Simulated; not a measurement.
# Ge2Sb2Te5 (P-3m1): the gap under strain at three levels

Does the cheap functional get the change of gap under strain right for Ge2Sb2Te5 (P-3m1)?

Main program and level: unnamed code; a semilocal functional, HSE06 and G0W0, plane waves, PAW.

## 1. The starting structure

Symmetry: P-3m1, No. 164, trigonal system. The conventional cell has a = 4.294 Å, b = 4.294 Å, c = 17.101 Å, α = 90.00°, β = 90.00°, γ = 120.00°. Nearest to Ge lie 6 Te at 3.00 to 3.04 Å. Sb has 6 Te at 3.01 to 3.20 Å nearest. Te has 6 Ge at 3.04 Å nearest. Nearest to Te lie 3 Ge at 3.00 Å and 3 Sb at 3.20 Å. Nearest to Te lie 3 Sb at 3.01 Å. Farther neighbours and most contacts between anions are not listed.

Coordinates:

```cif
data_structure
_symmetry_space_group_name_H-M 'P-3m1'
_symmetry_Int_Tables_number 164
_cell_length_a 4.2941
_cell_length_b 4.2941
_cell_length_c 17.1013
_cell_angle_alpha 90.000
_cell_angle_beta 90.000
_cell_angle_gamma 120.000
_cell_volume 273.09
loop_
_atom_site_label
_atom_site_type_symbol
_atom_site_symmetry_multiplicity
_atom_site_Wyckoff_symbol
_atom_site_fract_x
_atom_site_fract_y
_atom_site_fract_z
_atom_site_occupancy
Ge1 Ge 2 d 0.33333 0.66667 0.89711 1
Sb1 Sb 2 c 0.00000 0.00000 0.67993 1
Te1 Te 1 a 0.00000 0.00000 0.00000 1
Te2 Te 2 d 0.66667 0.33333 0.79846 1
Te3 Te 2 d 0.33333 0.66667 0.58011 1
```

The start is the Materials Project's (PBE, PBE+U or r2SCAN) relaxed structure. Spin-orbit coupling is left out unless a step names it.

## 2. Unstrained: relaxing the ions

Gaps follow bond lengths, so the structure is brought to rest first.

This step: DFT, PBE, plane waves, PAW; PAW set soft_1.

The input, input.yaml:

```yaml
crystal:
  lattice:
    - [4.2940644248, 0.0, 0.0]
    - [-2.1470322124, 3.7187688774, 0.0]
    - [0.0, 0.0, 17.101346]
  atoms:
    - { symbol: Ge, position: [0.33333333, 0.66666667, 0.897105] }
    - { symbol: Ge, position: [0.66666667, 0.33333333, 0.102895] }
    - { symbol: Sb, position: [0.0, 0.0, 0.679932] }
    - { symbol: Sb, position: [0.0, 0.0, 0.320068] }
    - { symbol: Te, position: [0.0, 0.0, 0.0] }
    - { symbol: Te, position: [0.66666667, 0.33333333, 0.798458] }
    - { symbol: Te, position: [0.33333333, 0.66666667, 0.201542] }
    - { symbol: Te, position: [0.33333333, 0.66666667, 0.580108] }
    - { symbol: Te, position: [0.66666667, 0.33333333, 0.419892] }
kpoints:
  mp_grid: { grid: [6, 6, 2] }
hamiltonian:
  xc: pbe
  pseudopotentials: { kind: paw, paw: { folder: soft_1 } }
scf:
  occupations: { method: fermi_dirac, width: 0.02 }
relax:
  f_tol: 0.01
```

Command:

```console
$ dft run input.yaml --threads 2 --pin off --max-ram 92160MiB --backend cuda --events-out ev --progress --plain --runs-dir out --devices 1 --max-vram 13GiB
```

Numbers of over 12 decimals in the logs are rounded to 6 here.

Output:

```text
GPUs: using 1 of 1 available (devices: 1).
Engine: dft, x86_64-unknown-linux-gnu
Pseudopotentials: kind: paw
Pseudopotential: Ge, paw, valence charge 14, recommended cutoff 420 eV (normal), soft_1/Ge.paw
Pseudopotential: Sb, paw, valence charge 15, recommended cutoff 420 eV (normal), soft_1/Sb.paw
Pseudopotential: Te, paw, valence charge 16, recommended cutoff 420 eV (normal), soft_1/Te.paw
Functional definition: PBE
  parameter kappa = 0.804
  parameter beta = 0.066725
  exchange = pbe_x(kappa = kappa, mu = beta*pi^2/3)
  correlation = pbe_c(beta = beta)
device memory: the entry about to start is reckoned to put 3.4 GiB on a device that reports 45.3 GiB free (of which the cap on the GPU budget leaves the run 13.0 GiB)
GPU FFT provider: cuFFT
GPU libraries: cuBLAS 13.8.2, cuFFT 12.4.0, cuSOLVER 12.3.4
Crystal: 9 atoms, lattice volume = 273.085 Å³
Basis set: ecut = 420 eV, 5295 PW (Γ), exchange–correlation on 60×60×240 points (8 copies of the dense FFT grid, shifted against one another)
Bands: 83, of which v1, the nominal top of the filled ones, is band 69 counted from 1 (68 counted from 0)
Symmetry: 12 space group operations
Space group: P-3m1 (ITA 164), of the structure as read, at distance tolerance 6.5e-5 Å
k-points: 14 of 72
Non-local potential: Ge, projectors of the file, l = 0: 2, l = 1: 2, l = 2: 3, l = 3: 1
Non-local potential: Sb, projectors of the file, l = 0: 2, l = 1: 2, l = 2: 2, l = 3: 1
Non-local potential: Te, projectors of the file, l = 0: 2, l = 1: 2, l = 2: 2, l = 3: 1
PAW form: soft (Blöchl's): semilocal exchange-correlation on the pseudo side does not see the compensation charge
PAW one-centre angular grid: Ge, 590 points (default); XC on 64 Gauss nodes
PAW one-centre angular grid: Sb, 590 points (default); XC on 64 Gauss nodes
PAW one-centre angular grid: Te, 590 points (default); XC on 64 Gauss nodes
Initial density: superposition of atomic densities (chi_scale 0.1, normalization cell, long waves kept (reshape's long-wave potential 0.31 eV rms))
Initial wavefunctions: pseudopotential atomic-orbital guess
GPU buffer pool allocated for 108000 grid points (all kernels)
GPU transforms: local potential and band sums: pruned to the plane-wave sphere, on 30×30×120
Functional: x = pbe(κ = 0.804, μ = 0.219515), c = pbe(β = 0.066725)
SCF iter   1: F=—  HF=-56460.917160 eV  |F-HF|=—  |Δ(HF+E_count)|=         —  Δρ=1.55e-2  dr2=1.06e1  ethr=3.10e-3  ⟨swp⟩=6.2  Hψ=4411  notcnv=0  defer=12
preconditioner: auto → Resta (q_TF=auto, 2.435 Å⁻¹)  ε∞=4.6  [insulator: Δε(μ)=0.115 eV  Ē_g=8.217 eV  σ=0.020 eV  W_gap=0.88  n_scr=66 (ndim 8)  ℏωp=15.6 eV  f_vac=0.005  D(μ)=0.21/eV (n_scr^D=2)  ε∞_Penn≈4.6]
[...]
SCF iter   7: F=—  HF=-56460.338306 eV  |F-HF|=—  |Δ(HF+E_count)|=   2.93e-5  Δρ=3.88e-5  dr2=5.29e-6  ethr=3.18e-8  ⟨swp⟩=2.0  Hψ=1565  notcnv=0  defer=88
SCF iter   8: F=-56460.338311 eV  HF=-56460.338310 eV  |F-HF|=4.31e-7  |Δ(HF+E_count)|=   3.77e-6  Δρ=1.08e-5  dr2=7.68e-7  ethr=1.81e-9  ⟨swp⟩=4.9  Hψ=3827  notcnv=0
SCF 1 converged in 8 iterations: F = -56460.338311 eV  dr2 = 7.68e-7
[...]
relax step   1: F+E_penalty+E_count = -56460.33831056 eV  Δ(F+E_penalty+E_count) = +0.000e0 eV  max|allowed force component| = 7.303e-2 eV/Å  Δτ_max = 0.0000 Å  (8 SCF iters, dr2 threshold 2.50e-6 eV, accepted)
[...]
relax step   2: F+E_penalty+E_count = -56460.34940510 eV  Δ(F+E_penalty+E_count) = -1.109e-2 eV  max|allowed force component| = 1.249e-1 eV/Å  Δτ_max = 0.1025 Å  (8 SCF iters, dr2 threshold 3.33e-7 eV, accepted)
[...]
relax step   4: F+E_penalty+E_count = -56460.35636800 eV  Δ(F+E_penalty+E_count) = -6.696e-5 eV  max|allowed force component| = 4.196e-3 eV/Å  Δτ_max = 0.0032 Å  (5 SCF iters, accepted)
SCF converged after 5 iterations
Free energy (F): -56460.356368 eV
Harris-Foulkes:  -56460.356368 eV  (|F-HF|=8.35e-9)
Internal energy: -56460.356365 eV  (E = F + TS)
E sigma→0 (E₀):  -56460.356367 eV
Entropy (-TS):   -0.000003 eV (-0.000 meV/atom)
Fermi energy:    9.308399 eV
--- Per-component energies (eV) ---
  E_band       = -1933.332821
  E_kinetic    = 1362.968693
  E_local      = -16350.233042  (includes V_loc(G=0)·N_el)
  E_nonlocal   = 1528.401049
  E_hartree    = 7793.211822
  E_xc         = -954.002826
  E_vxc        = -821.027057  (∫ρ·V_xc dr)
  E_paw        = -36449.010282  (= ΣΔE_a)
  E_vpaw       = -3239.863453  (= ΣTr[D̂ρ^β])
  E_aug_tail   = 0.000743  (compensation charges beyond the density's cutoff)
  E_ewald      = -13391.692522
  E_smearing   = -0.000003  (= −TS)
  E_closure    = -0.000000  (closes the sum)
  Σ components = -56460.356368   (vs F -56460.356368, Δ=0.00e0)
--- Forces (eV/Å), atoms counted from 1 ---
  atom   1  Ge     0.00000000     0.00000000    -0.00384142
  atom   2  Ge     0.00000000    -0.00000000     0.00384142
  atom   3  Sb    -0.00000000     0.00000000    -0.00139212
  atom   4  Sb     0.00000000    -0.00000000     0.00139212
  atom   5  Te     0.00000000     0.00000000     0.00000000
  atom   6  Te    -0.00000000    -0.00000000     0.00419646
  atom   7  Te     0.00000000     0.00000000    -0.00419646
  atom   8  Te     0.00000000    -0.00000000     0.00026541
  atom   9  Te    -0.00000000     0.00000000    -0.00026541
  max |Σ_I F_I| component: 2.31e-18 eV/Å
--- Relaxed structure (4 steps of the walk, 4 accepted, 0 SCFs on fresh bases) ---
  F+E_penalty+E_count = -56460.35636800 eV   max|allowed force component| = 4.196e-3 eV/Å
  atoms:
    - { symbol: Ge, position: [0.333333, 0.666667, 0.899817] }
    - { symbol: Ge, position: [0.666667, 0.333333, 0.100183] }
    - { symbol: Sb, position: [0, 0, 0.684680] }
    - { symbol: Sb, position: [0, 0, 0.315320] }
    - { symbol: Te, position: [0, 0, 0] }
    - { symbol: Te, position: [0.666667, 0.333333, 0.802626] }
    - { symbol: Te, position: [0.333333, 0.666667, 0.197374] }
    - { symbol: Te, position: [0.333333, 0.666667, 0.585072] }
    - { symbol: Te, position: [0.666667, 0.333333, 0.414928] }
```

Elapsed: 17 s, on 1 × NVIDIA H100 80GB HBM3 (shared by 6 runs) with 2 threads of AMD EPYC 7R13 (Zen 3), shared host; peak memory 1 GiB; 19 s of CPU time.

Step by step:

```
step  energy less that of the first step (eV)  largest force component (eV/Å)
   1                                   0.0000                          0.0730
   2                                  -0.0111                          0.1249
   3                                  -0.0180                          0.0158
   4                                  -0.0181                          0.0042
```

Forces are held to the 12 operations that the run works with; a distortion that breaks them can't arise in this run.

The atoms that moved most (Å):

```
atom     dx     dy      dz  length
 Te9  0.000  0.000  -0.085   0.085
 Te8  0.000  0.000   0.085   0.085
 Sb3  0.000  0.000   0.081   0.081
 Sb4  0.000  0.000  -0.081   0.081
 Te7  0.000  0.000  -0.071   0.071
 Te6  0.000  0.000   0.071   0.071
 Ge2  0.000  0.000  -0.046   0.046
 Ge1  0.000  0.000   0.046   0.046
```

## 3. Unstrained: PBE

The input, input.yaml:

```yaml
crystal:
  lattice:
    - [4.2940644248, 0.0, 0.0]
    - [-2.1470322124, 3.7187688774, 0.0]
    - [0.0, 0.0, 17.101346]
  atoms:
    - { symbol: Ge, position: [0.3333333333, 0.6666666667, 0.8998167825] }
    - { symbol: Ge, position: [0.6666666667, 0.3333333333, 0.1001832175] }
    - { symbol: Sb, position: [0.0, 0.0, 0.6846797893] }
    - { symbol: Sb, position: [0.0, 0.0, 0.3153202107] }
    - { symbol: Te, position: [0.0, 0.0, 0.0] }
    - { symbol: Te, position: [0.6666666667, 0.3333333333, 0.8026262036] }
    - { symbol: Te, position: [0.3333333333, 0.6666666667, 0.1973737964] }
    - { symbol: Te, position: [0.3333333333, 0.6666666667, 0.5850722908] }
    - { symbol: Te, position: [0.6666666667, 0.3333333333, 0.4149277092] }
kpoints:
  mp_grid: { grid: [6, 6, 2] }
  band_path:
    path:
      - [0.0, 0.0, 0.0]
      - [0.5, 0.0, 0.0]
      - [0.33333333, 0.33333333, 0.0]
      - [0.0, 0.0, 0.5]
      - [0.5, 0.0, 0.5]
      - [0.33333333, 0.33333333, 0.5]
      - [0.066666666, 0.066666666, 0.0]
    npoints: 1
hamiltonian:
  xc: pbe
  pseudopotentials: { kind: paw, paw: { folder: soft_1 } }
scf:
  occupations: { method: fermi_dirac, width: 0.02 }
  n_extra_bands: 7
output:
  eigenvalues: true
  forces: true
  stress: true
```

Output:

```text
[...]
GPUs: using 1 of 1 available (devices: 1).
[...]
GPU FFT provider: cuFFT
GPU libraries: cuBLAS 13.8.2, cuFFT 12.4.0, cuSOLVER 12.3.4
Crystal: 9 atoms, lattice volume = 273.085 Å³
Basis set: ecut = 420 eV, 5295 PW (Γ), exchange–correlation on 60×60×240 points (8 copies of the dense FFT grid, shifted against one another)
Bands: 76, of which v1, the nominal top of the filled ones, is band 69 counted from 1 (68 counted from 0)
Symmetry: 12 space group operations
[...]
k-points: 14 of 72
[...]
GPU buffer pool allocated for 108000 grid points (all kernels)
[...]
SCF iter   1: F=—  HF=-56460.905217 eV  |F-HF|=—  |Δ(HF+E_count)|=         —  Δρ=1.54e-2  dr2=1.00e1  ethr=3.10e-3  ⟨swp⟩=6.3  Hψ=4128  notcnv=0
[...]
SCF iter   9: F=-56460.356368 eV  HF=-56460.356368 eV  |F-HF|=6.67e-8  |Δ(HF+E_count)|=   5.00e-7  Δρ=2.99e-6  dr2=3.36e-8  ethr=7.25e-11  ⟨swp⟩=11.3  Hψ=5570  notcnv=0
SCF 1 converged in 9 iterations: F = -56460.356368 eV  dr2 = 3.36e-8
[...]
NSCF: frozen V_eff on 7 k-points
SCF converged after 9 iterations
Free energy (F): -56460.356368 eV
[...]
Internal energy: -56460.356365 eV  (E = F + TS)
E sigma→0 (E₀):  -56460.356367 eV
Entropy (-TS):   -0.000003 eV (-0.000 meV/atom)
Fermi energy:    9.308403 eV
[...]
--- Forces (eV/Å), atoms counted from 1 ---
  atom   1  Ge    -0.00000000     0.00000000    -0.00384950
  atom   2  Ge     0.00000000    -0.00000000     0.00384950
  atom   3  Sb    -0.00000000     0.00000000    -0.00137378
  atom   4  Sb     0.00000000    -0.00000000     0.00137378
  atom   5  Te    -0.00000000     0.00000000     0.00000000
  atom   6  Te    -0.00000000    -0.00000000     0.00420824
  atom   7  Te     0.00000000     0.00000000    -0.00420824
  atom   8  Te     0.00000000    -0.00000000     0.00028099
  atom   9  Te     0.00000000     0.00000000    -0.00028099
  max |Σ_I F_I| component: 1.73e-18 eV/Å
--- Stress (GPa, compression-positive) ---
        0.479622      -0.000000       0.000000
        0.000000       0.479622      -0.000000
       -0.000000      -0.000000       0.989177
  P = ⅓ Tr σ = 0.6495 GPa (6.495 kbar)
--- Band table (eV; the first three rows and the last of 14) ---
  k-point 0: bands = [... 65 lower, 7.8958, 8.1021, 8.4090, 9.1407, 9.4965, 9.4965, 9.5025, 10.1181, ... 3 higher]
  k-point 1: bands = [... 65 lower, 7.8139, 7.8746, 8.5190, 9.0248, 9.6619, 9.6619, 9.7074, 9.8457, ... 3 higher]
  k-point 2: bands = [... 65 lower, 7.9602, 8.1152, 8.5572, 8.9652, 9.7766, 9.8371, 10.3923, 10.4141, ... 3 higher]
  k-point 13: bands = [... 65 lower, 7.4848, 7.9467, 7.9467, 8.0565, 10.7659, 10.7659, 11.0001, 11.0001, ... 3 higher]
```

Wall time 8 s (1 × NVIDIA H100 80GB HBM3 (shared by 6 runs) with 2 threads); peak memory 1 GiB.

This step gave:

- pressure: 0.6495 GPa
- gap: 0.3167 eV
- valence top at: Γ
- conduction bottom at: k = (0.067, 0.067, 0.000)
- least direct gap: 0.3558 eV

The gap is indirect, with the least direct gap 0.04 eV higher.

## 4. Unstrained: G0W0

Now the one-shot GW correction: screening in the RPA, then the self-energy of the levels asked for. This step takes PAW set soft_1 files.

This step: G0W0 on PBE, plane waves, PAW; PAW set soft_1.

input.yaml, the sections that differ from step 3:

```yaml
kpoints:
  mp_grid: { grid: [6, 6, 2] }
scf:
  occupations: { method: fixed }
gw:
  n_empty_bands: 1027
  ecut_chi: 140.0
  qp_bands: [v3, c3]
  qp_kpoints: band_edges
  screening: { model: contour_deformation }
# crystal, hamiltonian: as in step 3
# output: removed
```

Output:

```text
GPUs: using 1 of 1 available (devices: 1).
[...]
GPU FFT provider: cuFFT
GPU libraries: cuBLAS 13.8.2, cuFFT 12.4.0, cuSOLVER 12.3.4
Crystal: 9 atoms, lattice volume = 273.085 Å³
Basis set: ecut = 420 eV, 5295 PW (Γ)
Bands: 83, of which v1, the nominal top of the filled ones, is band 69 counted from 1 (68 counted from 0)
Symmetry: 12 space group operations
[...]
k-points: 14 of 72
[...]
GPU buffer pool allocated for 108000 grid points (all kernels)
[...]
SCF iter   1: F=—  HF=-56460.906232 eV  |F-HF|=—  |Δ(HF+E_count)|=         —  Δρ=1.54e-2  dr2=1.00e1  ethr=3.10e-3  ⟨swp⟩=4.9  Hψ=3734  notcnv=0  defer=161
[...]
SCF iter  10: F=-56460.356361 eV  HF=-56460.356361 eV  |F-HF|=1.18e-7  |Δ(HF+E_count)|=   5.70e-7  Δρ=4.67e-6  dr2=8.94e-8  ethr=7.25e-11  ⟨swp⟩=12.1  Hψ=6121  notcnv=0
SCF 1 converged in 10 iterations: F = -56460.356361 eV  dr2 = 8.94e-8
[...]
G₀W₀ screening: q 1/14
[... further progress lines ...]
SCF converged after 10 iterations
Free energy (F): -56460.356361 eV
[...]
Internal energy: -56460.356361 eV  (E = F + TS)
E sigma→0 (E₀):  -56460.356361 eV
Fermi energy:    9.140647 eV
[...]
--- Band table (eV; the first three rows and the last of 14) ---
  k-point 0: bands = [... 65 lower, 7.8958, 8.1021, 8.4090, 9.1406, 9.4965, 9.4965, 9.5024, 10.1181, ... 10 higher]
  k-point 1: bands = [... 65 lower, 7.8139, 7.8745, 8.5190, 9.0248, 9.6618, 9.6618, 9.7074, 9.8457, ... 10 higher]
  k-point 2: bands = [... 65 lower, 7.9602, 8.1152, 8.5572, 8.9652, 9.7766, 9.8371, 10.3923, 10.4141, ... 10 higher]
  k-point 13: bands = [... 65 lower, 7.4848, 7.9467, 7.9467, 8.0564, 10.7659, 10.7659, 11.0001, 11.0001, ... 10 higher]
--- G₀W₀: contour deformation, 8 samples at zero and on the imaginary axis and 1 off it, 72 q-points, 1027 empty bands' worth ---
  eigenvalues of the whole cell's RPA ε∞ on this k-mesh (on a slab, of 1 + 4πα/V) = 44.0264, 82.8376, 82.8376; static W/v taken at q = 0 is 0.012775
  bands read: the sum over 1096 bands ends inside a degenerate multiplet in 2 slots, whose members it reads at an even weight; the widest, k=0: bands 1096 to 1097 (counted from 1) at 1/2 each
  gw.qp_kpoints: band_edges: 11 of 14 stored k-points solved, in 1 pass; an edge of the gap read off the rows below is read off those points alone
    valence top: of the k-points left out ik 9 came nearest to being solved in a further pass, in band 69 (counted from 1, as in the quasiparticle table): it holds the edge there only if its correction is more favourable than any solved in that band by at least 0.609 eV; those differ by 0.052 eV
    conduction bottom: of the k-points left out ik 10 came nearest to being solved in a further pass, in band 70 (counted from 1, as in the quasiparticle table): it holds the edge there only if its correction is more favourable than any solved in that band by at least 0.658 eV; those differ by 0.049 eV
  `?` marks the rows in doubt; gw_qp.tsv's column doubts and the gw_qp event give each row's grounds
    ik  band        ε_KS         Σx   Σc(E_QP)       V_xc       Z   E_QP_lin       E_QP  E_QP is
     0    67      8.1021   -14.3164    -0.0420   -14.1041  0.7425     7.8436     7.8478  root
     0    68      8.4090   -14.4449     0.1564   -13.9972  0.7428     8.1107     8.1177  root
     0    69      9.1406   -14.3178    -0.2273   -14.2555  0.7454     8.8445     8.8511  root
     0    70      9.4965    -9.7539    -2.9510   -12.5198  0.7462     9.3123     9.3114  root
     0    71      9.4965    -9.7539    -2.9510   -12.5198  0.7462     9.3123     9.3114  root
     0    72      9.5024    -9.4829    -3.2488   -12.5787  0.7565     9.3501     9.3495  root
     1    67      7.8745   -14.7976     0.4983   -14.0059  0.7330     7.5734     7.5812  root
     1    68      8.5190   -13.9766    -0.1720   -13.8835  0.7477     8.2491     8.2538  root
[...]
6    68      7.8584   -14.2075     0.5716   -13.3090  0.7293     7.5162     7.5316  root ?
[...]
8    68      8.5814   -15.0266     0.4694   -14.2271  0.7409     8.2346     8.2512  root ?
[...]
11    69      8.5502   -14.9931     0.4794   -14.1835  0.7408     8.2035     8.2201  root ?
[...]
12    67      8.4596   -14.9261     0.5539   -14.0395  0.7396     8.1089     8.1270  root ?
    12    68      8.4596   -14.9261     0.5539   -14.0395  0.7396     8.1089     8.1270  root ?
    12    69      8.5645   -15.0639     0.5037   -14.2260  0.7413     8.2113     8.2302  root
    12    70      9.9978    -9.4673    -3.3287   -12.6436  0.7461     9.8461     9.8453  root
    12    71      9.9978    -9.4673    -3.3287   -12.6436  0.7461     9.8461     9.8453  root
    12    72     10.2821    -9.4892    -3.4283   -12.7714  0.7413    10.1368    10.1360  root
```

Elapsed: 2.4 min, on 1 × NVIDIA H100 80GB HBM3 (shared by 6 runs) with 2 threads; peak memory 5.3 GiB; 3.9 min of CPU time.

This step gave:

| Quantity | Value |
| --- | --- |
| bands summed | 1096 |
| RPA ε∞ on this mesh (eigenvalues) | 44.03, 82.84, 82.84 |
| plane waves in the screening matrix | 999 |
| q-points in the mesh | 72 |
| G0W0 gap on the mesh | 0.4603 eV |
| k of the valence top | 0, 0, 0 |
| k of the conduction bottom | 0, 0, 0 |
| starting gap on the mesh | 0.3558 eV |
| Z at the valence top | 0.7454 |
| Z at the conduction bottom | 0.7462 |
| least direct G0W0 gap on the computed points | 0.4603 eV |

The gap on the mesh goes from 0.36 eV to 0.46 eV, a correction of +0.10 eV. Between the two edge states, bare exchange in place of the xc potential would open the gap by 2.83 eV, and correlation takes back 2.72 eV. The start differs from the 0.32 eV found before because this mesh misses an edge.

[end of part 1 of 5]

[Paths, hosts, dates, memory and timing lines, banners, echoed tables and standing remarks are left out of the program output.]

[Logs are printed without paths, hosts, clocks, repeated set-up lines and the standing remarks that a program may print on its own settings, such as how far it seeks lower states.]

[Runs of the session that timed out or met a known fault of the program may be left out.]

[Cells called generated may have been cut or substituted from an entry of the Crystallography Open Database or the Materials Project.]

[Hosts, paths, dates, database ids (printed as entryN), source tags and the programs' standing remarks are cut or masked in the printed files.]
